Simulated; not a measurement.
Computed results, one entry a study.

Simulated STM of Ni(321). The cell holds 20 atoms: 20 Ni. Cell: a = 4.311 Å, b = 5.566 Å, c = 25.937 Å, α = 90.0°, β = 90.0°, γ = 105.0°. Vacuum lies along c. The calculation used plane-wave DFT, PBEsol, built-in PAW; Tersoff-Hamann images (and 1 further level or step), with cutoff 420 eV, 14×12×1 k-mesh, Fermi-Dirac occupations, smearing width 0.05 eV, collinear spin, surface Ni(321), biases (-0.3, -1, -2, 0.3, 1, 2) V, heights (3, 5) Å, PAW set soft 2, starting moments on Ni, summing to 14 μB in one of its runs. The work function is 4.72 eV and the filled states, sample bias -0.3 V, setpoint the mean density at 3 Å are corrugation 0.78 Å, highest over Ni. The filled states, sample bias -0.3 V, setpoint the mean density at 5 Å are corrugation 0.37 Å, highest over Ni. The filled states, sample bias -1 V, setpoint the mean density at 3 Å are corrugation 0.67 Å, highest over Ni and the filled states, sample bias -1 V, setpoint the mean density at 5 Å are corrugation 0.31 Å, highest over Ni. The filled states, sample bias -2 V, setpoint the mean density at 3 Å are corrugation 0.56 Å, highest over Ni. The filled states, sample bias -2 V, setpoint the mean density at 5 Å are corrugation 0.27 Å, highest over Ni, the empty states, sample bias +0.3 V, setpoint the mean density at 3 Å are corrugation 0.76 Å, highest over Ni and the empty states, sample bias +0.3 V, setpoint the mean density at 5 Å are corrugation 0.35 Å, highest over Ni. The empty states, sample bias +1 V, setpoint the mean density at 3 Å are corrugation 0.67 Å, highest over Ni. The empty states, sample bias +1 V, setpoint the mean density at 5 Å are corrugation 0.28 Å, highest over Ni and the empty states, sample bias +2 V, setpoint the mean density at 3 Å are corrugation 0.74 Å, highest over Ni. The empty states, sample bias +2 V, setpoint the mean density at 5 Å are corrugation 0.40 Å, highest over Ni. It took 4 runs, 1.6 h in all on 4 threads of Arm Neoverse V1, shared host (the runs of this entry). The bright spots lie over Ni in the filled states and over Ni in the empty states, with corrugations from 0.27 to 0.78 Å. Between 3 and 5 Å the density falls as exp(−2κz) with κ from 1.04 to 1.26 Å⁻¹, so the current drops by a factor of 7.9 to 12 per ångström. The run is spin-polarised, with a total moment of 13.47 μB a cell (absolute 15.22). The program's warnings: moment headroom below auto, slots ram shed and xc potential rough in thin density. The in-plane cell was held at the value typed in, not relaxed.

[Hosts, paths, dates, database ids (printed as entryN), source tags and the programs' standing remarks are cut or masked in the printed files.]
